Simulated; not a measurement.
# Stack of 2H-TiBr2 under Ga2S2, shifted by a third of the diagonal in a perpendicular field, part 3 of 3

What dipole does a perpendicular field induce in the stack of 2H-TiBr2 under Ga2S2, shifted by a third of the diagonal, and does the gap follow? A positive field points along +c.

Plane-wave DFT, PBE-D3(BJ), built-in PAW (the session's first sound run).

So far, gap along the path (eV): step 3 (atoms held, field 0) 0.388; step 5 (field -0.1 V/Å) 0.294; step 6 (field 0.2 V/Å) 0.633; step 7 (field -0.2 V/Å) 0.225; step 8 (field 0.35 V/Å) 0.834.

## (9) Response, atoms held

This step: plane-wave DFT, PBE-D3(BJ), built-in PAW; response to a field along the normal, atoms held.

The dipoles give the slope, and the difference of two potentials shows where the field is screened.

This step gave:

| Property | Result |
| --- | --- |
| equivalent conductor thickness p/(ε₀AE) | 11.89 Å |
| distance between the outer atoms | 11.19 Å |

The dipole of the cell by applied field:

```csv
applied field (V/Å),dipole of the cell (e·Å)
-0.200,-0.151
-0.100,-0.0780
0.000,-0.00687
0.100,0.0628
0.200,0.132
0.350,0.234
```

Local field over the applied field, running mean. From the potentials at -0.1 and 0.1 V/Å; running mean over 2.5 Å. Table of local field over applied field by z:

z (Å), local field over applied field and a bar:
```
      4.5      0.999 ##############################
      5.0      0.997 ##############################
      5.5      0.990 ##############################
      6.0      0.972 #############################
      6.5      0.924 ############################
      7.0      0.824 ########################
      7.5      0.673 ####################
      8.0      0.499 ##############
      8.5      0.327 ########
      9.0      0.198 ####
      9.5      0.130 ##
     10.0      0.106 #
     10.5      0.097 #
     11.0      0.094 #
     11.5      0.089 #
     12.0      0.098 #
     12.5      0.148 ###
     13.0      0.220 #####
     13.5      0.276 #######
     14.0      0.287 #######
     14.5      0.255 ######
     15.0      0.186 ####
     15.5      0.114 ##
     16.0      0.074 
     16.5      0.063 
     17.0      0.071 
     17.5      0.097 #
     18.0      0.106 #
     18.5      0.089 #
     19.0      0.083 #
     19.5      0.096 #
     20.0      0.144 ###
     20.5      0.260 ######
     21.0      0.428 ############
     21.5      0.607 #################
     22.0      0.773 #######################
     22.5      0.896 ###########################
     23.0      0.959 #############################
     23.5      0.986 ##############################
     24.0      0.995 ##############################
     24.5      0.998 ##############################
     25.0      1.000 ##############################
```

Electrons, planar mean, per unit field. The induced electron density by z:

```csv
z (Å),induced electron density (e/Å³ per V/Å)
4.5,5.1e-6
5.0,1.5e-5
5.5,4.3e-5
6.0,1.3e-4
6.5,3.6e-4
7.0,9.7e-4
7.5,0.00230
8.0,0.00358
8.5,0.00200
9.0,0.00111
9.5,-8.7e-5
10.0,-0.00121
10.5,4.9e-4
11.0,3.5e-4
11.5,8.5e-4
12.0,-3.8e-4
12.5,-8.2e-4
13.0,-0.00177
13.5,-0.00155
14.0,3.2e-4
14.5,0.00196
15.0,0.00163
15.5,5.9e-4
16.0,-7.5e-6
16.5,-8.5e-4
17.0,-1.7e-4
17.5,5.9e-4
18.0,-5.8e-4
18.5,-5.0e-4
19.0,0.00129
19.5,3.6e-4
20.0,-8.6e-4
20.5,-0.00149
21.0,-0.00354
21.5,-0.00286
22.0,-0.00135
22.5,-5.3e-4
23.0,-1.9e-4
23.5,-6.3e-5
24.0,-2.0e-5
24.5,-6.3e-6
25.0,-1.9e-6
```

The smaller of the gaps on the path and on the k-mesh, counted as 0 under 0.03 eV. Gap against applied field:

```csv
applied field (V/Å),gap (eV)
-0.200,0.225
-0.100,0.294
0.000,0.388
0.100,0.504
0.200,0.633
0.350,0.834
```

By hand: between -0.1 and 0.1 V/Å the dipole changes by 0.1408 e·Å, a slope of 0.7040 e·Å²/V. A perfect conductor of thickness t has p = ε₀AEt, so t = 180.95 × 0.7040 / 10.718 = 11.89 Å (e/ε₀ = 180.95 V·Å, A in Å²).

The induced dipole is that of a conductor 11.89 Å thick.

## (10) With spin-orbit coupling, k-mesh 12×12×1

This step: plane-wave DFT, PBE, fully relativistic PAW with spin-orbit coupling.

Heavy atoms split their bands by spin-orbit coupling, so this run uses fully relativistic files and two-component states.

Contents of input.yaml:

```yaml
crystal:
  lattice:
    - [3.5179882655, 0.0, 0.0]
    - [-1.7589941328, 3.0466672081, 0.0]
    - [0.0, 0.0, 29.1853984893]
  atoms:
    - { symbol: Br, position: [0.3333333333, 0.6666666667, 0.3083733807] }
    - { symbol: Ti, position: [0.0, 0.0, 0.3655410661] }
    - { symbol: Br, position: [0.3333333333, 0.6666666667, 0.4224199428] }
    - { symbol: S, position: [0.6666666667, 0.3333333333, 0.5306689233] }
    - { symbol: Ga, position: [0.3333333333, 0.6666666667, 0.5692081052] }
    - { symbol: Ga, position: [0.3333333333, 0.6666666667, 0.6530057686] }
    - { symbol: S, position: [0.6666666667, 0.3333333333, 0.6916266193] }
kpoints:
  mp_grid: { grid: [12, 12, 1] }
  band_path: { path: [[0, 0, 0], [0.12, 0, 0]], npoints: 24 }
hamiltonian:
  xc: pbe
  pseudopotentials: { kind: paw_fr }
magnetization:
  noncollinear: true
  spin_orbit: true
scf:
  occupations: { method: fermi_dirac, width: 0.05 }
  convergence: { dr2_threshold: 1.0e-09 }
efield:
  axis: 3
  dipole_correction: true
  ramp_position: 0.97
  ramp_width: 0.06
  amplitude: 0
output:
  write_potential: true
  write_density: true
  volumetric_format: npy
```

On the command line:

```console
dft run input.yaml --threads 4 --pin off --max-ram 6144MiB --backend cpu --events-out ev --progress --plain --runs-dir out
```

Numbers of over 12 decimals in the logs are rounded to 6 here.

The log of the run:

```text
[...]
non-collinear run that drives no moment, with spin-orbit: no starting moment large enough to seed its density (crystal.atoms[].spin), no starting occupations that ask for one, no magnetisation constraint and no magnetic field, so the semilocal B_xc is pinned to zero
Crystal: 7 atoms, lattice volume = 312.813 Å³
Basis set: ecut = 420 eV, 6079 PW (Γ)
Bands: 78, of which v1, the nominal top of the filled ones, is band 64 counted from 1 (63 counted from 0)
Symmetry: 6 space group operations + 6 with time reversal
[...]
k-points: 19 of 144 (time reversal used)
Projection manifold: j_resolved (fully-relativistic pseudo-atomic orbitals)
[...]
SCF iter   1: F=—  HF=-17443.794667 eV  |F-HF|=—  |Δ(HF+E_count)|=         —  Δρ=2.51e-2  dr2=3.21e0  dr2_m=0.00e0 (ungated)  ethr=3.10e-3  |M|=0.00e0 ∫|m|=0.00e0 μB  |m|>n=0.0e0 m-floor=0.0e0 τ_xc=0.0e0  β_m=0.30  p=-0.000 e·Å  D=-3.16e-6 V/Å  ΔV_dip=0.00 eV  dr2_dipole=4.28e-6  V_vac-E_F(+/−)=5.14/5.14 eV  ⟨swp⟩=9.1  Hψ=8380  notcnv=0
[...]
spin=Noncollinear: Resta preconditioning applied to the charge; magnetization (m_x, m_y, m_z) channels mix plain (no charge-response kernel on spin).
SCF iter   2: F=—  HF=-17443.229220 eV  |F-HF|=—  |Δ(HF+E_count)|=   5.65e-1  Δρ=1.70e-2  dr2=9.49e-1  dr2_m=0.00e0 (ungated)  ethr=3.10e-3  |M|=0.00e0 ∫|m|=0.00e0 μB  |m|>n=0.0e0 m-floor=0.0e0 τ_xc=0.0e0  β_m=0.46  p=-0.001 e·Å  D=-8.21e-4 V/Å  ΔV_dip=0.02 eV  dr2_dipole=1.22e-4  V_vac-E_F(+/−)=4.59/4.56 eV  ⟨swp⟩=2.6  Hψ=2318  notcnv=0  defer=30
[...]
SCF iter  14: F=-17443.039336 eV  HF=-17443.039336 eV  |F-HF|=4.00e-10  |Δ(HF+E_count)|=  6.55e-10  Δρ=3.48e-7  dr2=8.82e-10  dr2_m=0.00e0 (ungated)  ethr=1.56e-12  |M|=0.00e0 ∫|m|=0.00e0 μB  |m|>n=0.0e0 m-floor=0.0e0 τ_xc=0.0e0  p=-0.007 e·Å  D=-4.20e-3 V/Å  ΔV_dip=0.12 eV  dr2_dipole=3.06e-11  V_vac-E_F(+/−)=3.90/3.78 eV  ⟨swp⟩=11.0  Hψ=5033  notcnv=0
SCF 1 converged in 14 iterations: F = -17443.039336 eV  dr2 = 8.82e-10
[...]
SCF converged after 14 iterations
Magnetization: |M| = 0.0000 μB,  M = (+0.0000, +0.0000, +0.0000) μB
Absolute magnetization: 0.0000 μB (∫|m|)
  site 0: m = (+0.0000, +0.0000, +0.0000) μB, |m| = 0.0000 μB  (R = 1.08 Å)
  site 1: m = (+0.0000, +0.0000, +0.0000) μB, |m| = 0.0000 μB  (R = 1.08 Å)
  site 2: m = (+0.0000, +0.0000, +0.0000) μB, |m| = 0.0000 μB  (R = 1.08 Å)
  site 3: m = (+0.0000, +0.0000, +0.0000) μB, |m| = 0.0000 μB  (R = 0.96 Å)
  site 4: m = (+0.0000, +0.0000, +0.0000) μB, |m| = 0.0000 μB  (R = 0.96 Å)
  site 5: m = (+0.0000, +0.0000, +0.0000) μB, |m| = 0.0000 μB  (R = 0.96 Å)
  site 6: m = (+0.0000, +0.0000, +0.0000) μB, |m| = 0.0000 μB  (R = 0.96 Å)
Free energy (F): -17443.039336 eV
[...]
Internal energy: -17443.038486 eV  (E = F + TS)
E sigma→0 (E₀):  -17443.038911 eV
Entropy (-TS):   -0.000850 eV (-0.121 meV/atom)
Fermi energy:    2.175228 eV
Dipole field:    D = -0.004209 V/Å  (p = -0.007277 e·Å, saw-weighted, corrected)
Work function:   Φ+ = 3.9034 eV   Φ− = 3.7805 eV
[...]
--- Band table (eV; the first three rows and the last of 19) ---
  k-point 0: bands = [... 60 lower, -0.3264, -0.3264, 1.9104, 1.9104, 2.8503, 2.8503, 2.9534, 2.9534, ... 10 higher]
  k-point 1: bands = [... 60 lower, -0.2820, -0.2817, 1.8787, 1.8800, 2.9160, 2.9183, 2.9908, 2.9915, ... 10 higher]
  k-point 2: bands = [... 60 lower, -0.2604, -0.2588, 1.7331, 1.7341, 2.9200, 2.9203, 2.9950, 2.9971, ... 10 higher]
  k-point 18: bands = [... 60 lower, -1.5372, -1.5215, 1.9701, 2.0267, 2.3971, 2.4193, 2.8767, 2.8896, ... 10 higher]
```

It took 87 s on 4 threads of Arm Neoverse V2, shared host; peak memory 2.5 GiB.

This step gave:

```yaml
energy_at_zero_smearing: -17443.0389 eV
dipole_along_the_normal: -0.007277 e·Å
gap_along_the_path: 0.9399 eV
smallest_direct_gap_along_the_path: 0.9399 eV
step_between_the_vacuum_levels: 0.1228 eV
gap_the_smaller_of_path_and_mesh: 0.3616 eV
```

Electronic bands along the path, in eV, zero at the Fermi level of the run, which the smearing sets inside the gap:

```csv
point,band 61,band 62,band 63,band 64,band 65,band 66,band 67,band 68
Γ,-2.50,-2.50,-0.26,-0.26,0.68,0.68,0.78,0.78
halfway,-2.47,-2.47,-0.28,-0.28,0.74,0.75,0.81,0.81
end,-2.44,-2.44,-0.35,-0.34,0.74,0.74,0.81,0.81
```

The gap is 0.36 eV. The band edges sampled here don't span that gap, so no ionisation energy or affinity is read off.

## (11) Spin splitting near the zone centre, field 0

This step: plane-wave DFT, PBE, fully relativistic PAW with spin-orbit coupling; spin splitting near the zone centre.

Levels that meet at the zone centre are followed outwards; a split that grows in proportion to k gives the Rashba parameter as ΔE/2k.

This step gave:

| Quantity | Value |
| --- | --- |
| largest split over 2k that stays linear in k | 0.1083 eV Å |

Groups of levels that meet at the zone centre and whose split, tested at two k, grows in proportion to k or stays under 1 meV; groups that fail this test are left out. Spin splitting, by row:

```csv
level at the first point (eV from the Fermi level),states,split at k = 0.031 1/A (eV),split over 2k (eV Å)
-0.2648,2,3.00e-4,0
0.7782,2,0.0067,0.1083
0.8442,2,0,0
0.9425,2,0,0
1.697,2,2.00e-4,0
2.408,2,0.0017,0.02748
```

## (12) With spin-orbit coupling, k-mesh 12×12×1, field 0.2 V/Å

This step: plane-wave DFT, PBE, fully relativistic PAW with spin-orbit coupling.

The same in a field along the normal.

input.yaml, as its differences from that of step 10:

```diff
@@ -30,3 +30,3 @@
   ramp_width: 0.06
-  amplitude: 0
+  amplitude: 0.2
 output:
```

The log of the run:

```text
[...]
Crystal: 7 atoms, lattice volume = 312.813 Å³
Basis set: ecut = 420 eV, 6079 PW (Γ)
Bands: 78, of which v1, the nominal top of the filled ones, is band 64 counted from 1 (63 counted from 0)
Symmetry: 6 space group operations + 6 with time reversal
[...]
k-points: 19 of 144 (time reversal used)
[...]
k-point 1: bands = [... 60 lower, -0.1741, -0.1741, 1.7494, 1.7515, 2.7924, 2.7934, 2.8631, 2.8640, ... 10 higher]
  k-point 2: bands = [... 60 lower, -0.1507, -0.1489, 1.6029, 1.6047, 2.7859, 2.7874, 2.8643, 2.8673, ... 10 higher]
  k-point 18: bands = [... 60 lower, -1.4466, -1.4289, 1.8406, 1.8972, 2.5114, 2.5336, 2.7473, 2.7602, ... 10 higher]
[key lines of the parts left out:]
SCF converged after 14 iterations
Magnetization: |M| = 0.0000 μB,  M = (+0.0000, +0.0000, +0.0000) μB
Free energy (F): -17443.051826 eV
Fermi energy:    2.165801 eV
Dipole field:    D = 0.076075 V/Å  (p = 0.131513 e·Å, saw-weighted, corrected)
```

The job ended after 88 s (4 threads; peak memory 2.5 GiB; 5.8 min of CPU time).

Numbers from this step:

| Item | Value |
| --- | --- |
| energy at zero smearing | -17443.0518 eV |
| dipole along the normal | 0.1315 e·Å |
| gap along the path | 0.9955 eV |
| smallest direct gap along the path | 1.031 eV |
| gap, the smaller of path and mesh | 0.6020 eV |

The dipole is 0.132 e·Å, and the gap 0.602 eV.

## (13) Spin splitting near the zone centre, field 0.2 V/Å

This step: plane-wave DFT, PBE, fully relativistic PAW with spin-orbit coupling; spin splitting near the zone centre.

This step gave:

```
largest split over 2k that stays linear in k : 0.03879 eV Å
```

## (14) A changed input: efield.amplitude = 0.2

This step: plane-wave DFT, PBE-D3(BJ), built-in PAW.

A run with a changed input: it repeats the earlier run at 0.1 V/Å with efield.amplitude from 0.1 to 0.2.

input.yaml, the sections that differ from step 12:

```yaml
kpoints:
  mp_grid: { grid: [18, 18, 1] }
  band_path:
    path: [[0, 0, 0], [0.5, 0, 0], [0.33333333, 0.33333333, 0], [0, 0, 0]]
    npoints: 16
hamiltonian:
  xc: pbe
  dispersion: d3bj
scf:
  occupations: { method: fermi_dirac, width: 0.05 }
  convergence: { dr2_threshold: 1.0e-10 }
# crystal, efield, output: as in step 12
# magnetization: removed
```

The log of the run:

```text
[...]
Crystal: 7 atoms, lattice volume = 312.813 Å³
Basis set: ecut = 420 eV, 6079 PW (Γ)
Bands: 39, of which v1, the nominal top of the filled ones, is band 32 counted from 1 (31 counted from 0)
Symmetry: 6 space group operations
[...]
k-points: 37 of 324 (time reversal used)
[...]
SCF iter   1: F=—  HF=-17444.749151 eV  |F-HF|=—  |Δ(HF+E_count)|=         —  Δρ=2.50e-2  dr2=3.11e0  ethr=3.10e-3  p=0.158 e·Å  D=9.13e-2 V/Å  ΔV_dip=-2.67 eV  dr2_dipole=3.74e-3  V_vac-E_F(+/−)=6.44/3.73 eV  ⟨swp⟩=9.9  Hψ=7237  notcnv=0
[...]
SCF iter  16: F=-17444.007139 eV  HF=-17444.007139 eV  |F-HF|=1.09e-11  |Δ(HF+E_count)|=  4.37e-11  Δρ=6.86e-8  dr2=2.99e-11  ethr=1.00e-12  p=0.132 e·Å  D=7.61e-2 V/Å  ΔV_dip=-2.22 eV  dr2_dipole=7.25e-13  V_vac-E_F(+/−)=5.37/2.22 eV  ⟨swp⟩=4.5  Hψ=3746  notcnv=0
SCF 1 converged in 16 iterations: F = -17444.007139 eV  dr2 = 2.99e-11
[...]
SCF converged after 16 iterations
Free energy (F): -17444.007139 eV
[...]
Internal energy: -17444.007045 eV  (E = F + TS)
E sigma→0 (E₀):  -17444.007092 eV
Entropy (-TS):   -0.000095 eV (-0.014 meV/atom)
Fermi energy:    2.163868 eV
Dipole field:    D = 0.076110 V/Å  (p = 0.131572 e·Å, saw-weighted, corrected)
Work function:   not extracted (applied field tilts the vacuum); planar V_es + V_field profile in the machine report
[...]
--- Band table (eV; the first three rows and the last of 37) ---
  k-point 0: bands = [... 28 lower, -0.5805, -0.5805, -0.2266, 1.7803, 2.8518, 2.8518, 2.9446, 2.9446, ... 3 higher]
  k-point 1: bands = [... 28 lower, -0.7800, -0.6307, -0.1966, 1.7677, 2.8215, 2.8499, 2.9193, 2.9828, ... 3 higher]
  k-point 2: bands = [... 28 lower, -0.9274, -0.7688, -0.1629, 1.7117, 2.7880, 2.8491, 2.9065, 3.0867, ... 3 higher]
  k-point 36: bands = [... 28 lower, -2.0736, -1.6999, -1.4383, 1.8657, 2.5219, 2.7507, 3.4557, 3.5444, ... 3 higher]
```

Run time: 22 s. Hardware: 4 threads; peak memory 0.9 GiB; 86 s of CPU time.

Numbers from this step:

```yaml
dipole_along_the_normal: 0.1316 e·Å
gap_along_the_path: 0.6332 eV
smallest_direct_gap_along_the_path: 0.6562 eV
gap_the_smaller_of_path_and_mesh: 0.6332 eV
```

Electronic bands along the path, in eV, zero at the Fermi level of the run, which the smearing sets inside the gap:

```csv
point,band 29,band 30,band 31,band 32,band 33,band 34,band 35,band 36
Γ,-2.74,-2.74,-2.39,-0.38,0.69,0.69,0.78,0.78
halfway,-3.65,-3.46,-2.40,-0.79,0.70,0.76,0.90,1.16
M,-4.03,-4.00,-3.53,-1.08,0.34,0.62,1.05,1.13
halfway,-4.21,-3.94,-3.49,-0.69,0.67,0.84,1.21,1.31
K,-4.24,-3.86,-3.60,-0.30,0.36,0.59,1.29,1.38
halfway,-4.11,-3.95,-2.45,-0.77,0.61,0.92,0.94,1.46
Γ,-2.74,-2.74,-2.39,-0.38,0.69,0.69,0.78,0.78
```

```csv
quantity,this run,earlier run,difference
dipole along the normal (e·Å),0.1316,0.06278,0.069
gap along the path (eV),0.6332,0.5040,0.13
smallest direct gap along the path (eV),0.6562,0.5250,0.13
```

The applied field differs, and the slope found earlier predicts a dipole of 0.133 e·Å; this run gives 0.132 e·Å, in line with it.

Besides the dipole, what moves beyond 0.01 in its unit (for the dipole 0.5 % and 5e-5 e·Å): smallest direct gap along the path (+0.131 eV) and gap along the path (+0.129 eV).

## (15) Varying the input

An input spoilt on purpose, to show how the run answers: it repeats the earlier run at 0.1 V/Å with efield.axis from 3 to 0, and scf.max_iter set to 60.

input.yaml, as its differences from that of step 14:

```diff
@@ -24,4 +24,5 @@
   convergence: { dr2_threshold: 1.0e-10 }
+  max_iter: 60
 efield:
-  axis: 3
+  axis: 0
   dipole_correction: true
@@ -29,3 +30,3 @@
   ramp_width: 0.06
-  amplitude: 0.2
+  amplitude: 0.1
 output:
```

The log of the run:

```text
Error: invalid value for `efield.axis`: must be in [1, 3]; got 0
```

It took 0.02 s on 4 threads; peak memory 0.031 GiB.

The input was rejected at the start.

The program's message: “Error: invalid value for `efield.axis`: must be in [1, 3]; got 0”

The fault put into the input: an axis of 0, outside the range 1 to 3.

## (16) What came out

* gap without field: 0.388 eV
* ionisation energy, upper face: 4.08 eV
* electron affinity, upper face: 3.69 eV
* step between the vacuum levels: 0.116 eV
* equivalent conductor thickness, atoms held: 11.9 Å
* largest split over 2k that stays linear in k at 0 V/Å: 0.108 eV Å
* largest split over 2k that stays linear in k at 0.2 V/Å: 0.0388 eV Å

In words: The induced dipole equals that of a perfect conductor 11.89 Å thick, while the outer atoms lie 11.19 Å apart; an out-of-plane ε follows only once a thickness t is chosen, by 1 − 1/ε = 11.89 Å / t. The two faces differ: the vacuum level above lies 0.12 eV higher than the one below. The gap goes from 0.39 eV to 0.83 eV at 0.35 V/Å. With the field reversed the gap is 0.22 eV at -0.2 V/Å. Semilocal functionals give gaps that are too small, and excitons are not included. The field series itself is without spin-orbit coupling.

[Logs are printed without paths, hosts, clocks, repeated set-up lines and the standing remarks that a program may print on its own settings, such as how far it seeks lower states.]

[Hosts, paths, dates, database ids (printed as entryN), source tags and the programs' standing remarks are cut or masked in the printed files.]

[Maps of the electrostatic potential energy from the program leave out the sawtooth potential of an applied field or a dipole correction, so their vacuum need not be flat; planar profiles and work functions include it.]
